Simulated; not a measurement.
# What WC (Fm-3m) distorts into

Wanted: the energy along a soft mode of WC (Fm-3m) and the structure at the end.

Program: an electronic-structure code. Level of theory: DFT PBEsol, scalar-relativistic, plane waves, PAW. Results are calculated unless marked as measured.

**1. Set-up**

The structure is cubic, space group Fm-3m (No. 225). Conventional cell: a = 4.345 Å, b = 4.345 Å, c = 4.345 Å, α = 90.00°, β = 90.00°, γ = 90.00°. Nearest to W lie 6 C at 2.17 Å. C has 6 W at 2.17 Å nearest. Farther neighbours are not listed.

**2. Response at finite wavevector**

The cell comes from relaxations at this level that are not shown. Stability and thermal properties need the whole zone. Linear response on a 4×4×4 q mesh gives force constants as far as a supercell of that size would.

Input file input.yaml:

```yaml
crystal:
  lattice:
    - [0.0, 2.1726318679, 2.1726318679]
    - [2.1726318679, 0.0, 2.1726318679]
    - [2.1726318679, 2.1726318679, 0.0]
  atoms:
    - { symbol: W, position: [0.0, 0.0, 0.0] }
    - { symbol: C, position: [0.5, 0.5, 0.5] }
kpoints:
  mp_grid: { grid: [16, 16, 16] }
hamiltonian:
  xc: pbesol
scf:
  occupations: { method: methfessel_paxton, width: 0.15 }
output:
  eigenvalues: true
phonons:
  method: dfpt
  qmesh: [4, 4, 4]
  temperatures: { t_max: 1000, t_step: 50 }
  qpath:
    path:
      - [[0.0, 0.0, 0.0], [0.5, 0.0, 0.5], [0.625, 0.25, 0.625]]
      - [[0.375, 0.375, 0.75], [0.0, 0.0, 0.0], [0.5, 0.5, 0.5], [0.5, 0.25, 0.75], [0.5, 0.0, 0.5]]
    npoints: 10
```

The run is started by

```
$ dft run input.yaml --threads 4 --pin off --max-ram 7168MiB --backend cpu --events-out ev --progress --plain --runs-dir out
```

Numbers of over 12 decimals in the logs are rounded to 6 here.

What it wrote:

```text
Engine: dft, aarch64-unknown-linux-gnu
Pseudopotentials: kind: paw
Pseudopotential: W, paw, valence charge 14, recommended cutoff 420 eV (normal), W.paw
Pseudopotential: C, paw, valence charge 4, recommended cutoff 420 eV (normal), C.paw
Functional definition: PBEsol
  exchange = pbesol_x
  correlation = pbesol_c
Crystal: 2 atoms, lattice volume = 20.511 Å³
Basis set: ecut = 420 eV, 411 PW (Γ), exchange–correlation on 48×48×48 points (8 copies of the dense FFT grid, shifted against one another)
Bands: 13, of which v1, the nominal top of the filled ones, is band 9 counted from 1 (8 counted from 0)
Symmetry: 48 space group operations
k-points: 145 of 4096
Non-local potential: W, projectors of the file, l = 0: 3, l = 1: 2, l = 2: 2, l = 3: 1
Non-local potential: C, projectors of the file, l = 0: 2, l = 1: 2, l = 2: 1
PAW form: soft (Blöchl's): semilocal exchange-correlation on the pseudo side does not see the compensation charge
PAW frozen core: W, regenerated for the run's functional, and the local potential with it (the file was generated under x = pbe(κ = 0.804, μ = 0.219515), c = pbe(β = 0.066725))
PAW frozen core: C, regenerated for the run's functional, and the local potential with it (the file was generated under x = pbe(κ = 0.804, μ = 0.219515), c = pbe(β = 0.066725))
PAW one-centre angular grid: W, 590 points (default); XC on 64 Gauss nodes
PAW one-centre angular grid: C, 110 points (default); XC on 64 Gauss nodes
Initial density: superposition of atomic densities (neutral atoms: chi_scale 0, normalization atom), corrected by the library's trained network
Initial wavefunctions: pseudopotential atomic-orbital guess
Functional: x = pbesol(κ = 0.804, μ = 0.123457), c = pbesol(β = 0.046)
SCF iter   1: F=—  HF=-10502.827463 eV  |F-HF|=—  |Δ(HF+E_count)|=         —  Δρ=6.88e-3  dr2=8.35e-3  ethr=1.77e-3  ⟨swp⟩=5.0  Hψ=20476  notcnv=0  defer=95
automatic band count: the SCF goes on with 17 bands, as 13 were too few: the levels above may hold too much charge
preconditioner: auto → none  [metal: Δε(μ)=0.033 eV  Ē_g=14.872 eV  σ=0.150 eV  W_gap=0.18  n_scr=8 (ndim 8)  ℏωp=25.9 eV  f_vac=0.000  D(μ)=1.10/eV (n_scr^D=14)  sad-step TF]
SCF iter   2: F=—  HF=-10502.826429 eV  |F-HF|=—  |Δ(HF+E_count)|=   1.03e-3  S|Δr|=    0.00e0  Δρ=4.48e-3  dr2=3.92e-3  ethr=4.64e-5  ⟨swp⟩=1.0  Hψ=3625  notcnv=0  defer=98
SCF iter   3: F=—  HF=-10502.825628 eV  |F-HF|=—  |Δ(HF+E_count)|=   8.01e-4  S|Δr|=    0.00e0  Δρ=5.32e-4  dr2=4.17e-5  ethr=2.18e-5  ⟨swp⟩=1.9  Hψ=2504  notcnv=0  defer=98
SCF iter   4: F=—  HF=-10502.825611 eV  |F-HF|=—  |Δ(HF+E_count)|=   1.73e-5  S|Δr|=    0.00e0  Δρ=1.11e-4  dr2=1.62e-6  ethr=2.32e-7  ⟨swp⟩=2.5  Hψ=3186  notcnv=0  defer=98
SCF iter   5: F=—  HF=-10502.825610 eV  |F-HF|=—  |Δ(HF+E_count)|=   3.15e-7  S|Δr|=    0.00e0  Δρ=1.73e-5  dr2=4.36e-8  ethr=8.99e-9  ⟨swp⟩=2.2  Hψ=2705  notcnv=0  defer=98
SCF iter   6: F=—  HF=-10502.825610 eV  |F-HF|=—  |Δ(HF+E_count)|=   1.47e-8  S|Δr|=    0.00e0  Δρ=1.81e-6  dr2=1.76e-10  ethr=2.42e-10  ⟨swp⟩=2.4  Hψ=3107  notcnv=0  defer=98
SCF iter   7: F=-10502.825610 eV  HF=-10502.825610 eV  |F-HF|=3.64e-12  |Δ(HF+E_count)|=  1.27e-11  S|Δr|=    0.00e0  Δρ=2.53e-7  dr2=5.76e-12  ethr=1.00e-12  ⟨swp⟩=9.9  Hψ=11865  notcnv=0
SCF 1 converged in 7 iterations: F = -10502.825610 eV  dr2 = 5.76e-12
  greatest PAW one-centre occupation: 1.000 electrons in one spin orbital (limit 2), on the W atom at site 0 (counted from 0), in its partial waves of l = 0
Initial density: read from a saved state, or passed on in memory by an earlier SCF of this step, an earlier step, the calling program or the single point that the run made first
iter 1 solved again at ethr=3.04e-8 eV; its pass at ethr=3.10e-3 eV (dr2=5.46e-6 eV) is discarded
SCF iter   1: F=—  HF=-10502.825610 eV  |F-HF|=—  |Δ(HF+E_count)|=         —  Δρ=3.54e-7  dr2=1.72e-11  ethr=3.04e-8  ⟨swp⟩=3.3  Hψ=14706  notcnv=0
eigensolver tolerance schedule: the retry pair's looser diagonalisation over-reported the residual by 317266.44 of it (diagonalisation noise at an unbounded share of the residual, at the tolerance the schedule requests for it); recorded, not acted on — ethr = c·dr2/N_el stays at c = 1.0e-1
preconditioner: auto → none  [metal: Δε(μ)=0.012 eV  Ē_g=10.041 eV  σ=0.150 eV  W_gap=0.07  n_scr=8 (ndim 8)  ℏωp=25.9 eV  f_vac=0.000  D(μ)=1.10/eV (n_scr^D=14)]
SCF iter   2: F=—  HF=-10502.825610 eV  |F-HF|=—  |Δ(HF+E_count)|=   1.01e-7  S|Δr|=    0.00e0  Δρ=2.84e-7  dr2=1.43e-11  ethr=1.00e-12  ⟨swp⟩=3.6  Hψ=4545  notcnv=0
SCF iter   3: F=-10502.825610 eV  HF=-10502.825610 eV  |F-HF|=0.00e0  |Δ(HF+E_count)|=  3.64e-12  S|Δr|=    0.00e0  Δρ=1.87e-7  dr2=5.64e-12  ethr=1.00e-12  ⟨swp⟩=1.2  Hψ=4715  notcnv=0
SCF 2 converged in 3 iterations: F = -10502.825610 eV  dr2 = 5.64e-12
phonons: the bands overlap, so this run is a metal and interpolates without the dipole-dipole term. If the crystal is really an insulator or semiconductor, its LO-TO splitting is missing
NSCF: frozen V_eff on 145 k-points
NSCF: frozen V_eff on 349 k-points
DFPT response loops at q = (0, 0, 0) (fractional): preconditioner auto → Kerker (q_TF=auto, 2.670 Å⁻¹) (partly filled bands, converged f_vac=0.000); β = 1.00, the filter's whole step (`scf.mixing.beta` (0.50) is not read by the response loops under this deck's `scf.mixing.preconditioner`; to damp them name `kerker` or `kerker_dos`, under which they read `scf.mixing.beta`, and type it under 1.00, their step now; both keys bind the ground state too); Broyden in place of MSR1
NSCF: frozen V_eff on 4352 k-points
DFPT response loops at q = (0, 0, 0.25) (fractional): mixed as the last ones told, above
NSCF: frozen V_eff on 2196 k-points
DFPT response loops at q = (0, 0, -0.5) (fractional): mixed as the last ones told, above
NSCF: frozen V_eff on 2320 k-points
DFPT response loops at q = (0, 0.25, 0.25) (fractional): mixed as the last ones told, above
NSCF: frozen V_eff on 8192 k-points
DFPT response loops at q = (0, 0.25, -0.5) (fractional): mixed as the last ones told, above
NSCF: frozen V_eff on 4352 k-points
DFPT response loops at q = (0, 0.25, -0.25) (fractional): mixed as the last ones told, above
NSCF: frozen V_eff on 1242 k-points
DFPT response loops at q = (0, -0.5, -0.5) (fractional): mixed as the last ones told, above
NSCF: frozen V_eff on 2320 k-points
DFPT response loops at q = (0.25, -0.5, -0.25) (fractional): mixed as the last ones told, above
SCF converged after 7 iterations
Stability not checked: this state was not tested for a lower state beside it, because cold or Methfessel-Paxton smearing, or corrected tetrahedra, fill the levels in a way that the test cannot read (fill_not_monotonic; see scf.lower_state_search)
Free energy (F): -10502.825610 eV
Harris-Foulkes:  -10502.825610 eV  (|F-HF|=3.64e-12)
Internal energy: -10502.825172 eV  (E = F + TS)
E sigma→0 (E₀):  -10502.825501 eV
Entropy (-TS):   -0.000438 eV (-0.219 meV/atom)
Fermi energy:    22.342013 eV
--- Per-component energies (eV) ---
  E_band       = -53.093945
  E_kinetic    = 543.317320
  E_local      = -642.343222  (includes V_loc(G=0)·N_el)
  E_nonlocal   = 29.087338
  E_hartree    = 225.334941
  E_xc         = -314.546214
  E_vxc        = -300.088453  (∫ρ·V_xc dr)
  E_paw        = -8531.162796  (= ΣΔE_a)
  E_vpaw       = -133.736773  (= ΣTr[D̂ρ^β])
  E_aug_tail   = -0.000070  (compensation charges beyond the density's cutoff)
  E_ewald      = -1812.755362
  E_core_change = 0.242893  (= ΣΔE_core)
  E_smearing   = -0.000438  (= −TS)
  E_closure    = 0.000000  (closes the sum)
  Σ components = -10502.825610   (vs F -10502.825610, Δ=0.00e0)
--- Band table (eV; the first three rows and the last of 145) ---
  k-point 0: bands = [... 5 lower, 19.4296, 19.4296, 19.4296, 21.2272, 21.2272, 21.2272, 21.2989, 21.2989, ... 4 higher]
  k-point 1: bands = [... 5 lower, 19.0203, 19.3434, 19.3434, 20.2416, 20.2416, 21.4101, 22.5940, 22.5940, ... 4 higher]
  k-point 2: bands = [... 5 lower, 18.1237, 18.6345, 18.6345, 20.1523, 20.1523, 21.7111, 24.0506, 24.0506, ... 4 higher]
  k-point 144: bands = [... 5 lower, 15.8301, 16.1065, 16.1065, 22.8087, 22.8087, 24.6969, 25.9143, 27.4806, ... 4 higher]
--- Phonons (Γ-DFPT): 2 representative perturbations + reference (Σ response iterations 6) ---
  ASR residual: 1.255e-4 → 0.000e0 eV/Å²; symmetrization residual: 4.640e-8 eV/Å²
  ASR residual per site (eV/Å²): 5.62e-5 1.25e-4
  Γ frequencies (cm⁻¹): 0.00 0.00 0.00 413.03 413.03 413.03
--- Phonons (arbitrary-q DFPT): 8 irreducible q on the 4×4×4 mesh ---
  q = [0.0000, 0.0000, 0.0000] (star 1, of the zone-centre solve; hermiticity 1.31e-8, symmetrization 1.01e-13): -0.00 -0.00 0.00 413.03 413.03 413.03
  q = [0.0000, 0.0000, 0.2500] (star 8, 2 solved perturbations on 2176 of 4096 k-point pairs; hermiticity 8.18e-8, symmetrization 7.41e-14): 62.95 62.95 135.35 549.33 549.33 620.15
  q = [0.0000, 0.0000, -0.5000] (star 4, 2 solved perturbations on 1098 of 4096 k-point pairs; hermiticity 9.31e-15, symmetrization 9.74e-14): 51.82 51.82 137.48 619.62 619.62 690.03
  q = [0.0000, 0.2500, 0.2500] (star 6, 4 solved perturbations in 3616 linear systems a pass and spin channel, the states on 1160 of 4096 k-point pairs; hermiticity 1.07e-7, symmetrization 6.30e-14): 65.97 65.97 99.74 484.61 484.61 656.64
  q = [0.0000, 0.2500, -0.5000] (star 24, 4 solved perturbations in 12544 linear systems a pass and spin channel, the states on 4096 of 4096 k-point pairs; hermiticity 2.76e-7, symmetrization 3.39e-14): -37.78 20.88 51.65 582.33 603.70 640.12
  q = [0.0000, 0.2500, -0.2500] (star 12, 4 solved perturbations in 6672 linear systems a pass and spin channel, the states on 2176 of 4096 k-point pairs; hermiticity 1.38e-7, symmetrization 2.37e-14): 60.25 74.02 133.88 512.50 644.70 677.27
  q = [0.0000, -0.5000, -0.5000] (star 3, 4 solved perturbations in 1940 linear systems a pass and spin channel, the states on 621 of 4096 k-point pairs; hermiticity 2.41e-7, symmetrization 4.37e-14): -153.87 51.06 51.06 535.98 554.86 554.86
  q = [0.2500, -0.5000, -0.2500] (star 6, 4 solved perturbations in 3498 linear systems a pass and spin channel, the states on 1160 of 4096 k-point pairs; hermiticity 1.45e-7, symmetrization 8.00e-14): -95.96 -95.96 118.75 568.74 568.74 656.75
  sum rule: each row above includes the acoustic sum rule's correction from the zone centre's row sums; it moved no ω² by more than (1.69 cm⁻¹)²
  mesh force constants: q→R imaginary residual 6.26e-18; ASR residual 1.255e-4 → 0.000e0 eV/Å²; symmetrization residual 7.994e-15 eV/Å²
  interpolated dispersion: 62 rows × 6 modes
  density of states and harmonic sums: on the 24×24×24 q-mesh, interpolated from the force constants of a 4×4×4 supercell (no non-analytic term)
  largest difference from the sums on the solved wave vectors: F 2.63e-2 eV, S 2.93e-5 and C_V 5.85e-6 eV/K
  zero-point energy: 0.120873 eV/cell   skipped modes (ω ≤ 0): 269, of them read as no rigid motion or as one in doubt: 266 (6.908e-1 modes/cell left out, lowest -153.87 cm⁻¹)   left out of the sums: 1.15e-1 of the cell's modes: C_V's classical limit lies that fraction below 3 k_B per atom; for a crystal, a wire or a layer, F and S can be off by more, and a phonons.interpolated_qmesh denser along its periods is the remedy for the sampling
```

Wall time 3.9 min (4 threads of Arm Neoverse V2, shared host); peak memory 3.1 GiB.

Reading the cycles: dr2 is the Hartree energy of the density residual (eV), the measure of convergence; HF is the Harris–Foulkes estimate of the energy, which meets the free energy F at convergence.

Numbers from this step:

| Item | Value |
| --- | --- |
| volume per atom | 10.26 Å³ |
| gap on the k-mesh | 0 eV |
| sum-rule residual before enforcement | 1.25e-4 eV/Å² |
| lowest frequency on the path | -153.9 cm⁻¹ |
| point group | m-3m |
| highest frequency on the path or at a solved wavevector | 690.0 cm⁻¹ |
| highest optical mode at the zone centre (no LO-TO term) | 413.0 cm⁻¹ |
| lowest optical zone-centre mode | 413.0 cm⁻¹ |
| lowest mode on the q mesh (acoustic modes at Γ apart) | -153.9 cm⁻¹ |

Frequencies (cm⁻¹) solved at each irreducible wavevector; negative means imaginary. Frequencies by wavevector, by row:

| q in reciprocal lattice units | star | mode 1 | mode 2 | mode 3 | mode 4 | mode 5 | mode 6 |
| --- | --- | --- | --- | --- | --- | --- | --- |
| 0 0 0 | 1 | 0 | 0 | 0 | 413 | 413 | 413 |
| 0 0 0.25 | 8 | 63 | 63 | 135.3 | 549.3 | 549.3 | 620.1 |
| 0 0 -0.5 | 4 | 51.8 | 51.8 | 137.5 | 619.6 | 619.6 | 690 |
| 0 0.25 0.25 | 6 | 66 | 66 | 99.7 | 484.6 | 484.6 | 656.6 |
| 0 0.25 -0.5 | 24 | -37.8 | 20.9 | 51.6 | 582.3 | 603.7 | 640.1 |
| 0 0.25 -0.25 | 12 | 60.2 | 74 | 133.9 | 512.5 | 644.7 | 677.3 |
| 0 -0.5 -0.5 | 3 | -153.9 | 51.1 | 51.1 | 536 | 554.9 | 554.9 |
| 0.25 -0.5 -0.25 | 6 | -96 | -96 | 118.8 | 568.7 | 568.7 | 656.8 |

Interpolated from a 4×4×4 q mesh. Phonon branches along the path, in cm⁻¹:

| point | branch 1 | branch 2 | branch 3 | branch 4 | branch 5 | branch 6 |
| --- | --- | --- | --- | --- | --- | --- |
| Γ | 0 | 0 | 0 | 413 | 413 | 413 |
| halfway | 66 | 66 | 100 | 485 | 485 | 657 |
| X | -154 | 51 | 51 | 536 | 555 | 555 |
| halfway | -133 | 19 | 36 | 547 | 568 | 582 |
| U | -81 | -36 | 48 | 559 | 601 | 633 |
| jump to K | -81 | -36 | 48 | 559 | 601 | 633 |
| halfway | 58 | 85 | 140 | 491 | 613 | 657 |
| Γ | 0 | 0 | 0 | 413 | 413 | 413 |
| halfway | 63 | 63 | 135 | 549 | 549 | 620 |
| L | 52 | 52 | 138 | 620 | 620 | 690 |
| halfway | 13 | 56 | 84 | 596 | 610 | 668 |
| W | -96 | -96 | 119 | 569 | 569 | 657 |
| halfway | -120 | -77 | 82 | 555 | 564 | 611 |
| X | -154 | 51 | 51 | 536 | 555 | 555 |

The phonon branches as a text plot (rows in cm⁻¹):

```
    672 |      *           ******             *************
    637 |    ** **       ******* *          **    **       ***
    602 |         **    ***     *             ***********     *
    567 |   *       ********     ***       * *          *********
    532 |        *** ***    ***   **      ***                  **
    497 |  *   **              ***  *
    461 |   ***                   ***    **
    426 |***                        *****
    391 |
    356 |
    321 |
    286 |
    250 |
    215 |
    180 |
    145 |                    *****          *******
    110 |   ****            *     **      **       ***  ******
     75 |  ******          * ********    ******    *****      *
     39 | **    *********** *    *****  **     *********       **
      4 |*             *   *          **              *
    -31 |               ****                            *
    -66 |        *        *                            **     *
   -101 |         **    **                               *****
   -136 |           ****                                      ***
         Γ           X  U|K            Γ         L        W     X
```

Symmetry leaves 8 wavevectors to solve. The lowest mode among them, the acoustic zeros apart, lies at q = (0, -0.5, -0.5) and is imaginary, 153.9i cm⁻¹, so the energy falls along it.

**3. The mode frozen in, largest atomic shift 0 Å**

The mode followed lies at q = (0, -0.5, -0.5) with frequency 153.9i cm⁻¹, the softest among the wavevectors solved. At small amplitude the distorted cell has space group no. 129 by a symmetry search on the positions. The undistorted cell that holds it gives the zero of energy on the same k mesh.

System of this step: WC. Symmetry: Fm-3m, No. 225, cubic system. The conventional cell has a = 4.345 Å, b = 4.345 Å, c = 4.345 Å, α = 90.00°, β = 90.00°, γ = 90.00°. W has 6 C at 2.17 Å nearest. C has 6 W at 2.17 Å nearest. Farther neighbours are not listed.

Input file input.yaml:

```yaml
crystal:
  lattice:
    - [0.0, -2.1726318679, -2.1726318679]
    - [0.0, 2.1726318679, -2.1726318679]
    - [4.3452637359, 0.0, 0.0]
  atoms:
    - { symbol: W, position: [0.5, 0.5, 0.5] }
    - { symbol: W, position: [0.0, 0.0, 0.0] }
    - { symbol: C, position: [0.5, 0.5, 0.0] }
    - { symbol: C, position: [0.0, 0.0, 0.5] }
kpoints:
  mp_grid: { grid: [12, 12, 10] }
hamiltonian:
  xc: pbesol
scf:
  occupations: { method: methfessel_paxton, width: 0.15 }
output:
  forces: true
  stress: true
  eigenvalues: true
```

What it wrote:

```text
[...]
Crystal: 4 atoms, lattice volume = 41.022 Å³
Basis set: ecut = 420 eV, 799 PW (Γ), exchange–correlation on 48×48×60 points (8 copies of the dense FFT grid, shifted against one another)
Bands: 22, of which v1, the nominal top of the filled ones, is band 18 counted from 1 (17 counted from 0)
Symmetry: 32 space group operations
[...]
k-points: 168 of 1440
[...]
k-point 0: bands = [... 14 lower, 19.4319, 19.7899, 19.7899, 21.2252, 21.2263, 21.2263, 21.2982, 21.2999, ... 4 higher]
  k-point 1: bands = [... 14 lower, 19.3198, 19.6605, 19.7034, 19.7034, 21.3392, 21.4884, 21.4884, 22.8611, ... 4 higher]
  k-point 2: bands = [... 14 lower, 19.0482, 19.0482, 19.4838, 19.4838, 21.4551, 22.1028, 22.1028, 22.9839, ... 4 higher]
  k-point 167: bands = [... 14 lower, 16.1061, 16.1061, 22.8083, 22.8083, 22.8083, 22.8083, 24.6991, 24.6991, ... 4 higher]
[key lines of the parts left out:]
SCF converged after 5 iterations
Free energy (F): -21005.658520 eV
Fermi energy:    22.303785 eV
P = ⅓ Tr σ = -0.0564 GPa (-0.564 kbar)
```

The job ended after 2.4 s (4 threads; peak memory 0.41 GiB).

Numbers from this step:

- pressure: -0.05640 GPa
- energy from the undistorted cell: 0 meV/atom

The run ends at a pressure of -0.06 GPa.

**4. The mode frozen in, largest atomic shift 0.08 Å**

The atoms are moved along the unstable eigenvector, the largest shift by 0.08 Å, with the cell fixed.

input.yaml, the sections that differ from step 3:

```yaml
crystal:
  lattice:
    - [0.0, -2.1726318679, -2.1726318679]
    - [0.0, 2.1726318679, -2.1726318679]
    - [4.3452637359, 0.0, 0.0]
  atoms:
    - { symbol: W, position: [0.5, 0.5, 0.5161871631] }
    - { symbol: W, position: [0.0, 0.0, -0.0161871631] }
    - { symbol: C, position: [0.5, 0.5, 0.0184108503] }
    - { symbol: C, position: [0.0, 0.0, 0.4815891497] }
# kpoints, hamiltonian, scf, output: as in step 3
```

What it wrote:

```text
[...]
Crystal: 4 atoms, lattice volume = 41.022 Å³
Basis set: ecut = 420 eV, 799 PW (Γ), exchange–correlation on 48×48×60 points (8 copies of the dense FFT grid, shifted against one another)
Bands: 22, of which v1, the nominal top of the filled ones, is band 18 counted from 1 (17 counted from 0)
Symmetry: 16 space group operations
[...]
k-points: 168 of 1440
[...]
k-point 0: bands = [... 14 lower, 19.4586, 20.0694, 20.0694, 21.1750, 21.1750, 21.2596, 21.2611, 21.5180, ... 4 higher]
  k-point 1: bands = [... 14 lower, 19.3484, 19.8051, 19.9689, 19.9689, 21.2972, 21.4149, 21.4149, 22.9600, ... 4 higher]
  k-point 2: bands = [... 14 lower, 18.8157, 19.0475, 19.7399, 19.7399, 21.4064, 21.9739, 21.9739, 23.0314, ... 4 higher]
  k-point 167: bands = [... 14 lower, 16.5348, 16.5348, 21.7365, 21.7365, 24.0841, 24.0841, 24.6724, 24.6724, ... 4 higher]
[key lines of the parts left out:]
SCF converged after 6 iterations
Free energy (F): -21005.708167 eV
Fermi energy:    22.174263 eV
P = ⅓ Tr σ = -0.2744 GPa (-2.744 kbar)
```

Run time: 2.5 s. Hardware: 4 threads; peak memory 0.41 GiB.

Numbers from this step:

| Item | Value |
| --- | --- |
| pressure | -0.2744 GPa |
| energy from the undistorted cell | -12.52 meV/atom |

The energy, extrapolated to zero smearing, is -12.52 meV/atom against the undistorted cell.

The run ends at a pressure of -0.27 GPa, with forces up to 0.54 eV/Å.

**5. Energy along the mode, all amplitudes (two of the runs are shown above)**

An imaginary frequency means negative curvature, so the energy should fall and then rise again as anharmonic terms take over.

Numbers from this step:

* depth at the lowest point sampled: 12.52 meV/atom
* largest atomic shift at that point: 0.08 Å

Table of energy from the parent by largest atomic shift:

| largest atomic shift (Å) | energy from the parent (meV/atom) |
| --- | --- |
| 0.0000 | 0 |
| 0.0400 | -4.60 |
| 0.0800 | -12.5 |
| 0.1400 | -5.90 |
| 0.2200 | 62.6 |

Displacement at unit largest shift by atom:

| atom | x (Å) | y (Å) | z (Å) | size |
| --- | --- | --- | --- | --- |
| W1 | 0.88 | 0.00 | 0.00 | 0.88 |
| W2 | -0.88 | 0.00 | 0.00 | 0.88 |
| C3 | 1.00 | 0.00 | 0.00 | 1.00 |
| C4 | -1.00 | 0.00 | 0.00 | 1.00 |

The lowest of the steps tried is at 0.08 Å, 12.5 meV/atom below the parent; the bottom of the well need not coincide with a step.

(Continued in part 2 of 2.)

[Logs are printed without paths, hosts, clocks, repeated set-up lines and the standing remarks that a program may print on its own settings, such as how far it seeks lower states.]

[Hosts, paths, dates, database ids (printed as entryN), source tags and the programs' standing remarks are cut or masked in the printed files.]
